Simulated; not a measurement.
# H in Nb(100), 2x2: scattering by a point defect

How strong a scatterer is H in Nb(100), 2x2, and does relaxation matter?

Main program and level: unnamed code; plane-wave DFT, PBE, PAW files; ballistic transport by layer matching (Landauer), zero bias; PAW set soft_1, in the first sound run; inputs show where later runs differ.

## Step 1: The structure

The cell holds 73 atoms: 72 Nb and 1 H. Its edges and angles: a = 6.613 Å, b = 6.613 Å, c = 29.757 Å, α = 90.0°, β = 90.0°, γ = 90.0°. It derives from Nb. Regions: lead, 40 atoms (40 Nb); scattering region, 33 atoms (32 Nb and 1 H). The structure is stacked along c, and the current runs across the ab planes.

## Step 2: Transmission at ideal sites

The defect sits in one plane of the supercell, all atoms on ideal sites; the layers about the cell's end are the lead. The mesh across the current, 8×8, is finer than the density's, because channels open and close sharply across the zone. Energies from -0.1 to 0.1 eV in steps of 0.05 eV are too few for the program's thermal sum, so it prints no conductance; for a metal the transmission near the Fermi level serves, at a fraction of the cost.

input.yaml

```yaml
crystal:
  lattice:
    - [6.6126, 0.0, 0.0]
    - [0.0, 6.6126, 0.0]
    - [0.0, 0.0, 29.7567]
  atoms:
    - { symbol: Nb, position: [0.0, 0.0, 0.0277777778] }
    - { symbol: Nb, position: [0.0, 0.5, 0.0277777778] }
    - { symbol: Nb, position: [0.5, 0.0, 0.0277777778] }
    - { symbol: Nb, position: [0.5, 0.5, 0.0277777778] }
    - { symbol: Nb, position: [0.25, 0.25, 0.0833333333] }
    - { symbol: Nb, position: [0.25, 0.75, 0.0833333333] }
    - { symbol: Nb, position: [0.75, 0.25, 0.0833333333] }
    - { symbol: Nb, position: [0.75, 0.75, 0.0833333333] }
    - { symbol: Nb, position: [0.0, 0.0, 0.1388888889] }
    - { symbol: Nb, position: [0.0, 0.5, 0.1388888889] }
    - { symbol: Nb, position: [0.5, 0.0, 0.1388888889] }
    - { symbol: Nb, position: [0.5, 0.5, 0.1388888889] }
    - { symbol: Nb, position: [0.25, 0.25, 0.1944444444] }
    - { symbol: Nb, position: [0.25, 0.75, 0.1944444444] }
    - { symbol: Nb, position: [0.75, 0.25, 0.1944444444] }
    - { symbol: Nb, position: [0.75, 0.75, 0.1944444444] }
    - { symbol: Nb, position: [0.0, 0.0, 0.25] }
    - { symbol: Nb, position: [0.0, 0.5, 0.25] }
    - { symbol: Nb, position: [0.5, 0.0, 0.25] }
    - { symbol: Nb, position: [0.5, 0.5, 0.25] }
    - { symbol: Nb, position: [0.25, 0.25, 0.3055555556] }
    - { symbol: Nb, position: [0.25, 0.75, 0.3055555556] }
    - { symbol: Nb, position: [0.75, 0.25, 0.3055555556] }
    - { symbol: Nb, position: [0.75, 0.75, 0.3055555556] }
    - { symbol: Nb, position: [0.0, 0.0, 0.3611111111] }
    - { symbol: Nb, position: [0.0, 0.5, 0.3611111111] }
    - { symbol: Nb, position: [0.5, 0.0, 0.3611111111] }
    - { symbol: Nb, position: [0.5, 0.5, 0.3611111111] }
    - { symbol: Nb, position: [0.25, 0.25, 0.4166666667] }
    - { symbol: Nb, position: [0.25, 0.75, 0.4166666667] }
    - { symbol: Nb, position: [0.75, 0.25, 0.4166666667] }
    - { symbol: Nb, position: [0.75, 0.75, 0.4166666667] }
    - { symbol: Nb, position: [0.0, 0.0, 0.4722222222] }
    - { symbol: Nb, position: [0.0, 0.5, 0.4722222222] }
    - { symbol: Nb, position: [0.5, 0.0, 0.4722222222] }
    - { symbol: Nb, position: [0.5, 0.5, 0.4722222222] }
    - { symbol: Nb, position: [0.25, 0.25, 0.5277777778] }
    - { symbol: Nb, position: [0.25, 0.75, 0.5277777778] }
    - { symbol: Nb, position: [0.75, 0.25, 0.5277777778] }
    - { symbol: Nb, position: [0.75, 0.75, 0.5277777778] }
    - { symbol: Nb, position: [0.0, 0.0, 0.5833333333] }
    - { symbol: Nb, position: [0.0, 0.5, 0.5833333333] }
    - { symbol: Nb, position: [0.5, 0.0, 0.5833333333] }
    - { symbol: Nb, position: [0.5, 0.5, 0.5833333333] }
    - { symbol: Nb, position: [0.25, 0.25, 0.6388888889] }
    - { symbol: Nb, position: [0.25, 0.75, 0.6388888889] }
    - { symbol: Nb, position: [0.75, 0.25, 0.6388888889] }
    - { symbol: Nb, position: [0.75, 0.75, 0.6388888889] }
    - { symbol: Nb, position: [0.0, 0.0, 0.6944444444] }
    - { symbol: Nb, position: [0.0, 0.5, 0.6944444444] }
    - { symbol: Nb, position: [0.5, 0.0, 0.6944444444] }
    - { symbol: Nb, position: [0.5, 0.5, 0.6944444444] }
    - { symbol: H, position: [0.5, 0.5, 0.5277777778] }
    - { symbol: Nb, position: [0.25, 0.25, 0.75] }
    - { symbol: Nb, position: [0.25, 0.75, 0.75] }
    - { symbol: Nb, position: [0.75, 0.25, 0.75] }
    - { symbol: Nb, position: [0.75, 0.75, 0.75] }
    - { symbol: Nb, position: [0.0, 0.0, 0.8055555556] }
    - { symbol: Nb, position: [0.0, 0.5, 0.8055555556] }
    - { symbol: Nb, position: [0.5, 0.0, 0.8055555556] }
    - { symbol: Nb, position: [0.5, 0.5, 0.8055555556] }
    - { symbol: Nb, position: [0.25, 0.25, 0.8611111111] }
    - { symbol: Nb, position: [0.25, 0.75, 0.8611111111] }
    - { symbol: Nb, position: [0.75, 0.25, 0.8611111111] }
    - { symbol: Nb, position: [0.75, 0.75, 0.8611111111] }
    - { symbol: Nb, position: [0.0, 0.0, 0.9166666667] }
    - { symbol: Nb, position: [0.0, 0.5, 0.9166666667] }
    - { symbol: Nb, position: [0.5, 0.0, 0.9166666667] }
    - { symbol: Nb, position: [0.5, 0.5, 0.9166666667] }
    - { symbol: Nb, position: [0.25, 0.25, 0.9722222222] }
    - { symbol: Nb, position: [0.25, 0.75, 0.9722222222] }
    - { symbol: Nb, position: [0.75, 0.25, 0.9722222222] }
    - { symbol: Nb, position: [0.75, 0.75, 0.9722222222] }
kpoints:
  mp_grid: { grid: [4, 4, 1] }
hamiltonian:
  xc: pbe
  pseudopotentials: { kind: paw, paw: { folder: soft_1 } }
scf:
  occupations: { method: fermi_dirac, width: 0.1 }
output:
  transmission: { leads: [[0, 4]], kmesh: [8, 8], e_range: [-0.1, 0.1], de: 0.05 }
  write_potential: true
  write_density: true
  volumetric_format: npy
  elf: true
```

On the command line:

```
$ dft run input.yaml --threads 4 --pin off --max-ram 15360MiB --backend cpu --events-out ev --progress --plain --runs-dir out
```

Numbers of over 12 decimals in the logs are rounded to 6 here.

What it wrote:

```text
Engine: dft, aarch64-unknown-linux-gnu
Pseudopotentials: kind: paw
Pseudopotential: Nb, paw, valence charge 13, recommended cutoff 420 eV (normal), soft_1/Nb.paw
Pseudopotential: H, paw, valence charge 1, recommended cutoff 420 eV (normal), soft_1/H.paw
Functional definition: PBE
  parameter kappa = 0.804
  parameter beta = 0.066725
  exchange = pbe_x(kappa = kappa, mu = beta*pi^2/3)
  correlation = pbe_c(beta = beta)
Crystal: 73 atoms, lattice volume = 1301.156 Å³
Basis set: ecut = 420 eV, 25467 PW (Γ)
Bands: 563, of which v1, the nominal top of the filled ones, is band 469 counted from 1 (468 counted from 0)
Symmetry: 16 space group operations
Space group: P4/mmm (ITA 123), of the structure as read, at distance tolerance 1.1e-4 Å
k-points: 6 of 16
Non-local potential: Nb, projectors of the file, l = 0: 3, l = 1: 2, l = 2: 2, l = 3: 1
Non-local potential: H, projectors of the file, l = 0: 2, l = 1: 1
PAW form: soft (Blöchl's): semilocal exchange-correlation on the pseudo side does not see the compensation charge
PAW one-centre angular grid: Nb, 590 points (default); XC on 64 Gauss nodes
PAW one-centre angular grid: H, 110 points (default); XC on 64 Gauss nodes
Initial density: superposition of atomic densities (chi_scale 0.1, normalization cell, long waves kept (reshape's long-wave potential 0.25 eV rms))
Initial wavefunctions: pseudopotential atomic-orbital guess
Functional: x = pbe(κ = 0.804, μ = 0.219515), c = pbe(β = 0.066725)
SCF iter   1: F=—  HF=-327819.413050 eV  |F-HF|=—  |Δ(HF+E_count)|=         —  Δρ=8.03e-2  dr2=7.61e2  ethr=3.10e-3  ⟨swp⟩=7.0  Hψ=14782  notcnv=0
preconditioner: auto → Kerker (q_TF=auto, 2.583 Å⁻¹)  [metal: Δε(μ)=0.022 eV  Ē_g=3.793 eV  σ=0.100 eV  W_gap=0.06  n_scr=372 (ndim 8)  ℏωp=19.6 eV  f_vac=0.000  D(μ)=94.17/eV (n_scr^D=1038)]
SCF iter   2: F=—  HF=-327794.216518 eV  |F-HF|=—  |Δ(HF+E_count)|=    2.52e1  Δρ=4.72e-2  dr2=1.84e2  ethr=3.10e-3  ⟨swp⟩=2.7  Hψ=6957  notcnv=0  defer=45
SCF iter   3: F=—  HF=-327783.910423 eV  |F-HF|=—  |Δ(HF+E_count)|=    1.03e1  Δρ=7.48e-3  dr2=5.75e0  ethr=3.10e-3  ⟨swp⟩=5.0  Hψ=8262  notcnv=0  defer=33
SCF iter   4: F=—  HF=-327783.948572 eV  |F-HF|=—  |Δ(HF+E_count)|=   3.81e-2  Δρ=2.01e-3  dr2=1.09e0  ethr=6.14e-4  ⟨swp⟩=3.5  Hψ=4401  notcnv=0  defer=23
SCF iter   5: F=—  HF=-327783.943929 eV  |F-HF|=—  |Δ(HF+E_count)|=   4.64e-3  Δρ=7.10e-4  dr2=2.16e-1  ethr=1.17e-4  ⟨swp⟩=1.5  Hψ=4006  notcnv=0  defer=23
SCF iter   6: F=—  HF=-327783.942106 eV  |F-HF|=—  |Δ(HF+E_count)|=   1.82e-3  Δρ=1.26e-4  dr2=7.41e-3  ethr=2.31e-5  ⟨swp⟩=1.5  Hψ=3358  notcnv=0  defer=23
SCF iter   7: F=—  HF=-327783.942025 eV  |F-HF|=—  |Δ(HF+E_count)|=   8.10e-5  Δρ=1.57e-5  dr2=3.53e-5  ethr=7.91e-7  ⟨swp⟩=1.8  Hψ=3702  notcnv=0  defer=23
SCF iter   8: F=—  HF=-327783.939703 eV  |F-HF|=—  |Δ(HF+E_count)|=   2.32e-3  Δρ=3.81e-6  dr2=8.58e-7  ethr=3.77e-9  ⟨swp⟩=2.0  Hψ=4588  notcnv=0  defer=23
SCF iter   9: F=-327783.939703 eV  HF=-327783.939703 eV  |F-HF|=9.14e-9  |Δ(HF+E_count)|=   6.23e-9  Δρ=7.64e-7  dr2=1.26e-8  ethr=1.07e-11  ⟨swp⟩=10.3  Hψ=9064  notcnv=0
SCF 1 converged in 9 iterations: F = -327783.939703 eV  dr2 = 1.26e-8
  greatest PAW one-centre occupation: 0.998 electrons in one spin orbital (limit 2), on the Nb atom at site 51 (counted from 0), in its partial waves of l = 0
transmission: 86 of 825 steps passed
transmission: 172 of 825 steps passed
[...]
transmission: 825 of 825 steps passed
SCF converged after 9 iterations
Free energy (F): -327783.939703 eV
Harris-Foulkes:  -327783.939703 eV  (|F-HF|=9.14e-9)
Internal energy: -327780.454370 eV  (E = F + TS)
E sigma→0 (E₀):  -327782.197037 eV
Entropy (-TS):   -3.485333 eV (-47.744 meV/atom)
Fermi energy:    17.745581 eV
--- Per-component energies (eV) ---
  E_band       = -4878.991030
  E_kinetic    = 26908.696693
  E_local      = -46703.799442  (includes V_loc(G=0)·N_el)
  E_nonlocal   = 6835.968291
  E_hartree    = 15519.655466
  E_xc         = -11953.099600
  E_vxc        = -14474.434641  (∫ρ·V_xc dr)
  E_paw        = -221921.126822  (= ΣΔE_a)
  E_vpaw       = -8484.748342  (= ΣTr[D̂ρ^β])
  E_aug_tail   = 0.001544  (compensation charges beyond the density's cutoff)
  E_ewald      = -96466.750500
  E_smearing   = -3.485333  (= −TS)
  E_closure    = -0.000000  (closes the sum)
  Σ components = -327783.939703   (vs F -327783.939703, Δ=0.00e0)
--- Band table (eV; the first three rows and the last of 6) ---
  k-point 0: bands = [... 465 lower, 18.2080, 18.2182, 18.4207, 18.4275, 18.4275, 18.4376, 18.4376, 18.4454, ... 90 higher]
  k-point 1: bands = [... 465 lower, 18.0353, 18.0361, 18.0504, 18.0515, 18.0671, 18.0671, 18.1108, 18.2041, ... 90 higher]
  k-point 2: bands = [... 465 lower, 17.6387, 17.6689, 17.6878, 17.6897, 17.6905, 17.7058, 17.7105, 17.7110, ... 90 higher]
  k-point 5: bands = [... 465 lower, 17.1765, 17.1765, 17.1787, 17.1823, 17.1823, 17.1840, 17.1846, 17.2568, ... 90 higher]
--- Transmission ---
  basis      : 385 plane waves across, 55 finite elements along
  points     : 15, standing for a mesh of 8 x 8
  energies   : 5 from -0.100000 to 0.100000 eV about the Fermi level, 0.050000 eV apart; the leads are filled to 0.000000 eV, and channels, transmission and decay are at 0.000000 eV
  crystal 0  : Nb4, at the sites [0, 4], period 1.6531 Å, over 28.10 Å; its Hamiltonian steps by up to 1.0 meV
    offset         : up to 0.0000 Å between an atom of the period and one for which it stands
    channels       : 1.060938e1 a spin
    conductance    : none, the energies end too early or step too widely for 300 K: set another output.transmission.e_range or a lower de, or, where they end at an eighth of basis.ecutwfc, a higher one
  junction   : crystal 0 to crystal 0, 0.96 to 29.06 Å
    transmission   : 1.012036e1 a spin
    conductance    : none, the energies end too early or step too widely for 300 K: set another output.transmission.e_range or a lower de, or, where they end at an eighth of basis.ecutwfc, a higher one
```

The job ended after 12 min (4 threads of Arm Neoverse V1, shared host; peak memory 10 GiB).

This run has no spin polarisation although its electron count is odd.

This step gave:

- free energy: -327783.9397 eV
- energy at zero smearing: -327782.1970 eV
- Fermi energy: 17.75 eV
- cell area: 43.73 Å²
- transmission per spin nearest the Fermi level: 10.12
- open channels per spin nearest the Fermi level: 10.61
- step of the lead's potential: 1 meV

Per spin. The transmission, zone mean by energy, zero at the Fermi level:

```tsv
energy (eV)	transmission, zone mean
-0.1000	11.4
-0.0500	10.8
0.0000	10.1
0.0500	9.74
0.1000	9.46
```

Per spin. Open channels, zone mean, lead against energy, zero at the Fermi level:

```tsv
energy (eV)	open channels, zone mean, lead
-0.1000	12.0
-0.0500	11.4
0.0000	10.6
0.0500	10.2
0.1000	9.92
```

Transmission over k1 and k2. At 0.0000 eV from the Fermi level.

Ten even steps from '0' (4.0) to '9' (13.3):
```
04589854
55589855
68877788
99977799
68877788
55589855
04589854
00569650
```
Columns: k1 (b1) from -0.5 to 0.375; rows upwards: k2 (b2) from -0.5 to 0.375.

Open channels over k1 and k2. At 0.0000 eV from the Fermi level.

Ten even steps from '_' (4.0) to '@' (14.0):
```
__++++%%@@%%++++
**++**%%@@%%**++
**%%%%######%%%%
@@@@@@######@@@@
**%%%%######%%%%
**++**%%@@%%**++
__++++%%@@%%++++
____****@@****__
```
Columns: k1 (b1) from -0.5 to 0.375; rows upwards: k2 (b2) from -0.5 to 0.375.

Electrostatic potential energy in the ca plane at fractional y = 0.500, with atoms of Nb and H within 0.2 Å of it. With pseudopotentials it is smooth inside the atoms' cores, unlike the true potential.

Values in eV, 10 rows by 16 columns, each cell a mean:
```
-20  18  -8 -34  13   7 -38   0  16 -29 -17  18 -12 -32  14   4
 12  19  14   8  18  17   7  16  19  10  12  19  14   9  19  17
 19  19  19  18  19  19  18  19  19  18  19  19  19  18  19  19
  4  19   9  -3  17  15  -4  12  17   0   6  19   8  -2  18  14
-28  17 -14 -42  11   4 -46  -8  -1 -37 -23  17 -19 -40  13   0
-20  18  -8 -34  13   7 -38  -2   7 -29 -16  18 -12 -32  14   4
 12  19  14   8  18  17   7  16  18   9  13  19  14   9  19  17
 19  19  19  18  19  19  18  19  19  18  19  19  19  18  19  19
  4  19   9  -3  17  15  -4  13  18   0   6  19   8  -2  18  14
-28  17 -14 -42  11   4 -46  -4  15 -37 -23  17 -19 -40  13   0
```
Columns run along c (16.0 Å, from fractional 0.26 to 0.80 of the cell; values clipped at the 3rd and 97th percentile), rows up along a (6.6 Å). Atoms in or near the plane, at fractional coordinates: Nb at (0.36, 0.00), Nb at (0.36, 0.50), Nb at (0.47, 0.00), Nb at (0.47, 0.50), Nb at (0.58, 0.00), Nb at (0.58, 0.50), Nb at (0.69, 0.00), Nb at (0.69, 0.50), H at (0.53, 0.50).

Valence density in the ca plane at fractional y = 0.500, with atoms of Nb and H within 0.2 Å of it. It is the smooth field of the valence electrons, not physical close to the nuclei.

Values in e/Å³, 10 rows by 16 columns, each cell a mean:
```
2.4 0.2 1.6 3.4 0.4 0.6 3.8 1.0 0.3 3.0 2.1 0.2 1.8 3.2 0.3 0.8
0.4 0.2 0.3 0.5 0.2 0.3 0.5 0.3 0.2 0.5 0.4 0.2 0.4 0.5 0.2 0.3
0.2 0.2 0.2 0.2 0.2 0.2 0.2 0.2 0.2 0.2 0.2 0.2 0.2 0.2 0.2 0.2
0.8 0.2 0.5 1.1 0.3 0.3 1.2 0.4 0.3 0.9 0.7 0.2 0.6 1.0 0.2 0.3
2.9 0.2 2.0 4.1 0.4 0.8 4.5 1.5 1.0 3.6 2.6 0.2 2.3 3.9 0.3 1.0
2.4 0.2 1.6 3.4 0.4 0.6 3.8 1.1 0.7 3.0 2.1 0.2 1.8 3.2 0.3 0.8
0.4 0.2 0.3 0.5 0.2 0.3 0.5 0.3 0.2 0.5 0.4 0.2 0.4 0.5 0.2 0.3
0.2 0.2 0.2 0.2 0.2 0.2 0.2 0.2 0.2 0.2 0.2 0.2 0.2 0.2 0.2 0.2
0.8 0.2 0.5 1.1 0.3 0.3 1.2 0.4 0.2 0.9 0.7 0.2 0.6 1.0 0.2 0.3
2.9 0.2 2.0 4.1 0.4 0.8 4.5 1.3 0.3 3.6 2.6 0.2 2.3 3.9 0.3 1.0
```
Columns run along c (16.0 Å, from fractional 0.26 to 0.80 of the cell), rows up along a (6.6 Å). Atoms in or near the plane, at fractional coordinates: Nb at (0.36, 0.00), Nb at (0.36, 0.50), Nb at (0.47, 0.00), Nb at (0.47, 0.50), Nb at (0.58, 0.00), Nb at (0.58, 0.50), Nb at (0.69, 0.00), Nb at (0.69, 0.50), H at (0.53, 0.50).

ELF in the ca plane at fractional y = 0.500, with atoms of Nb and H within 0.2 Å of it. It is the smooth field of the valence electrons, not physical close to the nuclei.

Ten even steps from '0' (0.16) to '9' (0.98), each cell a mean:
```
56102026446102016446202016546302105536302105
53023114554023203554113203564113203565113202
00133310110133310110133310010123320010123320
12332332112333332112332332112333332101333332
23332333223332333223332233213332333212332233
01233321001233321001222221000233321000233331
31123202332124212332024311332123311332023311
65113116666113115665138514666202204666202204
36102026226202016215259725316301116315401105
56102026446102016446249615546302105536302105
53023114554023204554126313564113203565113202
00133310110133310110123210110133320010123320
12332332112333332112322232112333332101333332
23332333223332333223332233213332333212332233
01233321001233321000233321000233321000233331
31123202332023211332124311332123311332023311
65113116666113115666103115666202104666202204
36102026226202026216302016316301016315401105
```
Columns run along c (16.0 Å, from fractional 0.26 to 0.80 of the cell), rows up along a (6.6 Å). Atoms in or near the plane, at fractional coordinates: Nb at (0.36, 0.00), Nb at (0.36, 0.50), Nb at (0.47, 0.00), Nb at (0.47, 0.50), Nb at (0.58, 0.00), Nb at (0.58, 0.50), Nb at (0.69, 0.00), Nb at (0.69, 0.50), H at (0.53, 0.50).

Over the solved energies the transmission per spin lies between 9.46 and 11.4, out of 10.8 channels of the lead on average (up to 12.0).

## Step 3: Resistance at ideal sites

This step: plane-wave DFT, PBE, PAW files; ballistic transport by layer matching (Landauer), zero bias; area resistance of the defect plane and resistivity an atomic per cent; PAW set soft_1.

This step gave:

| Quantity | Value |
| --- | --- |
| area resistance | 0.02622 fΩ m² |
| T over the leads' mean channel count | 0.9525 |
| resistivity per at.% scaled from this dense plane, with the factor 3/4 for isotropic scattering | 0.4758 µΩ cm |

Averaged over the energies near the Fermi level, 95.2 % of the channels pass, which makes 0.0262 fΩ m².

By hand, with T and the leads' channels N averaged over the energies near the Fermi level: RA = A (h/2e²)(1/T − 1/N) = 43.73×10⁻²⁰ m² × 12 906 Ω × (1/10.22 − 1/10.73) = 0.0262 fΩ m². Per atomic per cent: RA × A / V_atom × 0.01 × 3/4 = 0.476 µΩ cm, with the host's V_atom = 18.07 Å³.

[end of part 1 of 3]

[Logs are printed without paths, hosts, clocks, repeated set-up lines and the standing remarks that a program may print on its own settings, such as how far it seeks lower states.]

[Hosts, paths, dates, database ids (printed as entryN), source tags and the programs' standing remarks are cut or masked in the printed files.]
